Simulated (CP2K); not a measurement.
**Core excitations of hexafluoroethane**

Where do the core excitations of hexafluoroethane lie (C K edge), and which settings decide that?

Calculated with CP2K 2026.2; linear-response TDDFT with core-valence separation, all-electron GAPW.

Most raw output is cut from this account.

## (1) Set-up

Bond lengths: F1–C2 1.357 Å, C2–F3 1.357 Å, C2–F4 1.357 Å, C2–C5 1.530 Å, C5–F6 1.357 Å, C5–F7 1.357 Å, C5–F8 1.357 Å. Angles: F1–C2–F3 106.8°, F1–C2–F4 106.8°, F1–C2–C5 112.0°, F3–C2–F4 106.8°, F3–C2–C5 112.0°, F4–C2–C5 112.0°, C2–C5–F6 112.0°, C2–C5–F7 112.0°, C2–C5–F8 112.0°, F6–C5–F7 106.8°, F6–C5–F8 106.8°, F7–C5–F8 106.8°.

## (2) Relaxing the start structure

The start structure is a rough guess, built from the bonding pattern.

File run.inp:

```
&GLOBAL
  PROJECT mol
  RUN_TYPE GEO_OPT
  PRINT_LEVEL LOW
  PREFERRED_DIAG_LIBRARY SCALAPACK
&END GLOBAL
&MOTION
  &GEO_OPT
    OPTIMIZER BFGS
    MAX_ITER 60
    MAX_FORCE 6.0E-4
    MAX_DR 6.0E-3
    RMS_DR 3.0E-3
  &END GEO_OPT
&END MOTION
&FORCE_EVAL
  &DFT
    BASIS_SET_FILE_NAME BASIS_MOLOPT_UZH
    POTENTIAL_FILE_NAME POTENTIAL_UZH
    CHARGE 0
    &MGRID
      CUTOFF 320
      REL_CUTOFF 40
    &END MGRID
    &SCF
      EPS_SCF 1.0E-6
      MAX_SCF 60
    &END SCF
    &XC
      &XC_FUNCTIONAL PBE
      &END XC_FUNCTIONAL
    &END XC
  &END DFT
  &SUBSYS
    &CELL
      ABC 10 10 10
      PERIODIC XYZ
    &END CELL
    &TOPOLOGY
      &CENTER_COORDINATES
      &END CENTER_COORDINATES
    &END TOPOLOGY
    &COORD
      F     1.428700   -0.298300   -1.036900
      C     0.752500   -0.069100    0.117600
      F     1.285800    1.050400    0.669800
      F     1.044000   -1.097300    0.954600
      C    -0.752500    0.069100   -0.117600
      F    -1.044000    1.097300   -0.954500
      F    -1.285800   -1.050400   -0.669800
      F    -1.428700    0.298300    1.036900
    &END COORD
    &KIND F
      BASIS_SET TZV2P-MOLOPT-PBE-GTH-q7
      POTENTIAL GTH-PBE-q7
    &END KIND
    &KIND C
      BASIS_SET TZV2P-MOLOPT-PBE-GTH-q4
      POTENTIAL GTH-PBE-q4
    &END KIND
  &END SUBSYS
&END FORCE_EVAL
```

On the command line:

```bash
$ OMP_NUM_THREADS=2 cp2k.psmp -i run.inp -o run.out
```

Elapsed: 3.5 min, on 2 threads of Arm Neoverse V2, shared host; peak memory 0.59 GiB; 6.4 min of CPU time.

The optimisation converged. Bond lengths (Å): F1–C2 1.352, C2–F3 1.354, C2–F4 1.353, C2–C5 1.568, C5–F6 1.357, C5–F7 1.353, C5–F8 1.349.

## (3) C K edge, PBEh(45%), aug-cc-pVDZ

One atom of each bonding pattern is excited: C2 (bonded to C and 3 F), counted 2 times.

File run.inp:

```
&GLOBAL
  PROJECT mol
  RUN_TYPE ENERGY
  PRINT_LEVEL LOW
  PREFERRED_DIAG_LIBRARY SCALAPACK
&END GLOBAL
&FORCE_EVAL
  &DFT
    BASIS_SET_FILE_NAME EMSL_BASIS_SETS
    POTENTIAL_FILE_NAME POTENTIAL
    AUTO_BASIS RI_XAS MEDIUM
    CHARGE 0
    &MGRID
      CUTOFF 300
      REL_CUTOFF 50
      NGRIDS 5
    &END MGRID
    &QS
      METHOD GAPW
    &END QS
    &POISSON
      PERIODIC NONE
      PSOLVER WAVELET
    &END POISSON
    &SCF
      SCF_GUESS ATOMIC
      EPS_SCF 1.0E-07
      MAX_SCF 60
    &END SCF
    &XC
      &XC_FUNCTIONAL
        &HYB_GGA_XC_PBEH
          _BETA 0.45
        &END HYB_GGA_XC_PBEH
      &END XC_FUNCTIONAL
      &HF
        FRACTION 0.45
        &MEMORY
          MAX_MEMORY 3600
        &END MEMORY
      &END HF
    &END XC
    &XAS_TDP
      &DONOR_STATES
        DEFINE_EXCITED BY_INDEX
        ATOM_LIST 2
        STATE_TYPES 1s
        N_SEARCH 8
        LOCALIZE
      &END DONOR_STATES
      TAMM_DANCOFF T
      N_EXCITED 30
      GRID C 150 200
      &KERNEL
        RI_REGION 3
        &XC_FUNCTIONAL
          &HYB_GGA_XC_PBEH
            _BETA 0.45
          &END HYB_GGA_XC_PBEH
        &END XC_FUNCTIONAL
        &EXACT_EXCHANGE
          FRACTION 0.45
        &END EXACT_EXCHANGE
      &END KERNEL
    &END XAS_TDP
    &LOCALIZE
    &END LOCALIZE
  &END DFT
  &SUBSYS
    &CELL
      ABC 11 11 11
      PERIODIC NONE
    &END CELL
    &TOPOLOGY
      &CENTER_COORDINATES
      &END CENTER_COORDINATES
    &END TOPOLOGY
    &COORD
      F     1.421506   -0.303078   -1.030326
      C     0.768938   -0.074903    0.132141
      F     1.237692    1.058602    0.706621
      F     1.023297   -1.111907    0.963413
      C    -0.768545    0.073508   -0.136399
      F    -1.008264    1.106711   -0.982175
      F    -1.259443   -1.067004   -0.674879
      F    -1.415182    0.318072    1.021605
    &END COORD
    &KIND F
      BASIS_SET aug-cc-pVDZ
      POTENTIAL ALL
    &END KIND
    &KIND C
      BASIS_SET aug-cc-pVDZ
      POTENTIAL ALL
    &END KIND
  &END SUBSYS
&END FORCE_EVAL
```

The job ended after 37 s (2 threads; peak memory 1.7 GiB; 67 s of CPU time).

184 basis functions. The leading line of an atom is its first one with 35 % of the strongest within 2.5 eV of its lowest line over the strength cut. The first lines with a strength over 0.0015, states within 0.01 eV together:

```
                             atom  energy (eV)  states  strength, one atom
C2 (bonded to C and 3 F), 2 alike       290.18       1              0.0775
                                        290.36       1              0.0778
                                        292.09       1              0.0679
                                        293.50       1              0.0250
                                        293.98       1              0.0025
                                        294.33       1              0.0053
                                        294.34       1              0.0053
```

On this uncorrected scale the thresholds (GW2X ionisation energy less its shift, from the run below) lie at C2 294.5 eV; lines above them are discretised continuum.

Broadened with Gaussians of full width 0.5 eV, alike atoms added (oscillator strength per eV; rows of zeros left out):

```
E (eV)    sum
289.50  0.002
289.75  0.042
290.00  0.269
290.25  0.527
290.50  0.334
290.75  0.065
291.00  0.004
291.50  0.005
291.75  0.070
292.00  0.231
292.25  0.193
292.50  0.041
292.75  0.002
293.00  0.006
293.25  0.047
293.50  0.094
293.75  0.053
294.00  0.027
294.25  0.042
294.50  0.033
294.75  0.010
295.00  0.010
295.25  0.021
295.50  0.015
295.75  0.034
296.00  0.093
296.25  0.070
296.50  0.014
296.75  0.002
297.00  0.017
297.25  0.050
297.50  0.037
297.75  0.008
298.00  0.001
298.25  0.001
298.50  0.003
298.75  0.003
299.00  0.001
300.00  0.004
300.25  0.017
300.50  0.019
300.75  0.007
301.00  0.005
301.25  0.007
```

## (4) GW2X correction, C K edge

Changed: GW2X switched on. The orbitals of the earlier run with this functional and basis are copied in, so most of the SCF is skipped.

run.inp: that of step 3 with these lines changed.

```diff
@@ -25,3 +25,3 @@
     &SCF
-      SCF_GUESS ATOMIC
+      SCF_GUESS RESTART
       EPS_SCF 1.0E-07
@@ -64,2 +64,4 @@
       &END KERNEL
+      &GW2X
+      &END GW2X
     &END XAS_TDP
```

The job ended after 18 s (2 threads; peak memory 1.8 GiB).

The closing ENERGY line (-672.430 Ha) differs from the SCF total energy (-674.725 Ha); it is printed after the GW2X step and isn't used here.

Against PBEh(45%) in aug-cc-pVDZ, the leading line moves by +7.06 eV, to 297.24 eV.

```
atom  GW2X shift (eV)  core ionisation energy (eV)  leading line (eV)  term value (eV)
  C2             7.06                       301.58             297.24             4.34
```

## (5) Another functional, C K edge

Changed: functional from PBEh(45%) to PBEh(60%).

run.inp: that of step 3 with these lines changed.

```diff
@@ -32,3 +32,3 @@
         &HYB_GGA_XC_PBEH
-          _BETA 0.45
+          _BETA 0.60
         &END HYB_GGA_XC_PBEH
@@ -36,3 +36,3 @@
       &HF
-        FRACTION 0.45
+        FRACTION 0.6
         &MEMORY
@@ -57,3 +57,3 @@
           &HYB_GGA_XC_PBEH
-            _BETA 0.45
+            _BETA 0.60
           &END HYB_GGA_XC_PBEH
@@ -61,3 +61,3 @@
         &EXACT_EXCHANGE
-          FRACTION 0.45
+          FRACTION 0.6
         &END EXACT_EXCHANGE
```

The job ended after 38 s (2 threads; peak memory 1.7 GiB; 68 s of CPU time).

Against PBEh(45%) in aug-cc-pVDZ, the leading line moves by +3.75 eV, to 293.93 eV; the strength of C2's goes from 0.0775 to 0.0928.

## (6) GW2X on another functional, C K edge

Changed: functional from PBEh(45%) to PBEh(60%) and GW2X switched on. The orbitals of the earlier run with this functional and basis are copied in, so most of the SCF is skipped.

run.inp: that of step 3 with these lines changed.

```diff
@@ -25,3 +25,3 @@
     &SCF
-      SCF_GUESS ATOMIC
+      SCF_GUESS RESTART
       EPS_SCF 1.0E-07
@@ -32,3 +32,3 @@
         &HYB_GGA_XC_PBEH
-          _BETA 0.45
+          _BETA 0.60
         &END HYB_GGA_XC_PBEH
@@ -36,3 +36,3 @@
       &HF
-        FRACTION 0.45
+        FRACTION 0.6
         &MEMORY
@@ -57,3 +57,3 @@
           &HYB_GGA_XC_PBEH
-            _BETA 0.45
+            _BETA 0.60
           &END HYB_GGA_XC_PBEH
@@ -61,5 +61,7 @@
         &EXACT_EXCHANGE
-          FRACTION 0.45
+          FRACTION 0.6
         &END EXACT_EXCHANGE
       &END KERNEL
+      &GW2X
+      &END GW2X
     &END XAS_TDP
```

The job ended after 18 s (2 threads; peak memory 1.8 GiB).

The closing ENERGY line (-672.442 Ha) differs from the SCF total energy (-674.733 Ha); it is printed after the GW2X step and isn't used here.

Against PBEh(45%) in aug-cc-pVDZ, the leading line moves by +5.47 eV, to 295.65 eV.

```
atom  GW2X shift (eV)  core ionisation energy (eV)  leading line (eV)  term value (eV)
  C2             1.72                       302.01             295.65             6.36
```

## (7) Another basis, C K edge

Changed: basis from aug-cc-pVDZ to pc-1.

run.inp: that of step 3 with these lines changed.

```diff
@@ -88,3 +88,3 @@
     &KIND F
-      BASIS_SET aug-cc-pVDZ
+      BASIS_SET pc-1
       POTENTIAL ALL
@@ -92,3 +92,3 @@
     &KIND C
-      BASIS_SET aug-cc-pVDZ
+      BASIS_SET pc-1
       POTENTIAL ALL
```

Wall time 17 s (2 threads); peak memory 1.1 GiB.

Against PBEh(45%) in aug-cc-pVDZ, the leading line moves by -0.20 eV, to 289.98 eV; the strength of C2's goes from 0.0775 to 0.0866.

```
                             atom  energy (eV)  states  strength, one atom
C2 (bonded to C and 3 F), 2 alike       289.98       1              0.0866
                                        290.17       1              0.0871
                                        292.07       1              0.0957
                                        293.87       1              0.0086
```

## (8) Full TDDFT, C K edge

Changed: the Tamm–Dancoff approximation dropped. The orbitals of the earlier run with this functional and basis are copied in, so most of the SCF is skipped.

run.inp: that of step 3 with these lines changed.

```diff
@@ -25,3 +25,3 @@
     &SCF
-      SCF_GUESS ATOMIC
+      SCF_GUESS RESTART
       EPS_SCF 1.0E-07
@@ -50,3 +50,3 @@
       &END DONOR_STATES
-      TAMM_DANCOFF T
+      TAMM_DANCOFF F
       N_EXCITED 30
```

Run time: 17 s. Hardware: 2 threads; peak memory 1.6 GiB.

Against PBEh(45%) in aug-cc-pVDZ, the leading lines stay where they were.

## (9) Another input, C K edge

In this try the input is made faulty on purpose, to show what that does.

run.inp: that of step 3 with these lines changed.

```diff
@@ -25,3 +25,3 @@
     &SCF
-      SCF_GUESS ATOMIC
+      SCF_GUESS RESTART
       EPS_SCF 1.0E-07
@@ -52,3 +52,3 @@
       N_EXCITED 30
-      GRID C 150 200
+      GRID C 10 15
       &KERNEL
```

Elapsed: 13 s, on 2 threads; peak memory 1.5 GiB.

The input has a fault: the atomic grid of the kernel is far too coarse. Against PBEh(45%) in aug-cc-pVDZ, the leading line moves by +0.02 eV, to 290.20 eV.

```
                             atom  energy (eV)  states  strength, one atom
C2 (bonded to C and 3 F), 2 alike       290.20       1              0.0772
                                        290.38       1              0.0775
                                        292.10       1              0.0671
                                        293.50       1              0.0254
```

## (10) The C K edge level by level

```
           level  exact exchange (%)  C2 (eV)
       PBEh(45%)                  45   290.18
       PBEh(60%)                  60   293.93
PBEh(45%) + GW2X                  45   297.24
PBEh(60%) + GW2X                  60   295.65
```

Leading lines.

## (11) What came out

| Quantity | Value |
| --- | --- |
| C 1s ionisation energy, PBEh(45%) + GW2X | C2 301.58 eV |
| C K edge, leading lines, PBEh(45%) + GW2X | C2 297.24 eV |

**Reading.** With GW2X the ionisation energy of C2 follows the functional less (301.58 and 302.01 eV) than the term value does (4.34 and 6.36 eV). At the C K edge the leading line of C2 moves from 290.2 eV (PBEh(45%)) to 293.9 eV (PBEh(60%)); with GW2X it lies at 297.2 eV (PBEh(45%)) and 295.6 eV (PBEh(60%)). Lines are vertical, at one geometry, with no vibrational structure. GW2X ionisation energies and lines can be off by 1 to 2 eV either way, and a good line position may hide errors that cancel. These values hold no scalar relativity, about 0.1 eV for C 1s. Rydberg lines, and the discretised continuum above threshold, depend on the basis and the box.

[Logs are printed without paths, hosts, clocks, repeated set-up lines and the standing remarks that a program may print on its own settings, such as how far it seeks lower states.]

[Hosts, paths, dates, database ids (printed as entryN), source tags and the programs' standing remarks are cut or masked in the printed files.]
